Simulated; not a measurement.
## BiSb (model cell, started as layered BN type), mode at Γ of 81.1i cm⁻¹, pattern of space group no. 186: energy from the parent against largest atomic shift, fitted and tested on a withheld row

System: BiSb (model cell, started as layered BN type), mode at Γ of 81.1i cm⁻¹, pattern of space group no. 186, 2 Sb and 2 Bi in the cell. Cell as run: a = 5.302, b = 5.302, c = 6.390 Å, angles 90.0, 90.0, 120.0°, 4 atoms. From the study “BiSb (model cell, started as layered BN type): a soft mode frozen in”.

Method: DFT PBEsol, scalar-relativistic, plane waves, PAW. Settings shared by all rows: cutoff 420 eV, Methfessel-Paxton occupations, smearing width 0.2 eV. Each path keeps the symmetry of its pattern, so a lower phase may lie along a pattern not tried. An optical mode within 15 cm⁻¹ of zero is at the mercy of small errors in the force constants, and even its sign is uncertain. Spin-orbit coupling is left out, which can matter for the heavy elements here. A phonon run warned that its eigensolver left some bands unconverged in a pass. The starting cell was built on a prototype and not taken from a measurement, so the phase need not exist.

Results; the value marked ? is withheld:

```tsv
largest atomic shift (Å)	energy from the parent (meV/atom)
0	0.0
0.04	-1.7
0.08	?
0.14	-10.2
0.22	3.6
0.32	91.7
```

**Question.** Choose a law, fit it, and give the withheld energy from the parent (largest atomic shift = 0.08 Å).

**Law.** Measured from the parent, where it is zero, the energy is expanded in even powers of the amplitude, as for a mode whose two signs are alike. In symbols, E = c2 u² + c4 u⁴ + c6 u⁶, with energy from the parent in meV/atom.

**Fit.** Least squares on 4 rows gives c2 = -990.843, c4 = 25229.7 and c6 = -66487.8.

```tsv
largest atomic shift (Å)	computed	fit	computed − fit
0.04	-1.7	-1.52	-0.18
0.14	-10.2	-10.23	0.03
0.22	3.6	3.61	-0.01
0.32	91.7	91.70	0.00
```

The quadratic term is negative, so the parent is unstable along this mode; the fit's minimum lies at u = 0.146 Å, 10.3 meV/atom down.

**Prediction.** At largest atomic shift = 0.08 Å the law predicts -5.33 meV/atom. The computed value is -5.4 meV/atom, within one unit of its last digit of the prediction. The row lies between fitted rows, so this is an interpolation.

Wall times in the study that this comes from, which may hold more runs than are used here (PBEsol, BiSb, 4 atoms, cutoff 420 eV), all on 4 threads of Arm Neoverse V2, shared host:

| run | k-mesh | q-mesh | runs | wall time |
| --- | --- | --- | --- | --- |
| SCF | 6×6×4 | – | 1 | 1.7 s |
| cell relaxation | 12×12×6 | – | 2 | 21 to 32 s each |
| DFPT phonons | 12×12×6 | – | 1 | 2.8 min |
| DFPT phonons | 12×12×6 | 2×2×1 | 1 | 6.1 min |
| SCF | 12×12×6 | – | 6 | 5.4 to 9.2 s each |

[Logs are printed without paths, hosts, clocks, repeated set-up lines and the standing remarks that a program may print on its own settings, such as how far it seeks lower states.]

[Hosts, paths, dates, database ids (printed as entryN), source tags and the programs' standing remarks are cut or masked in the printed files.]
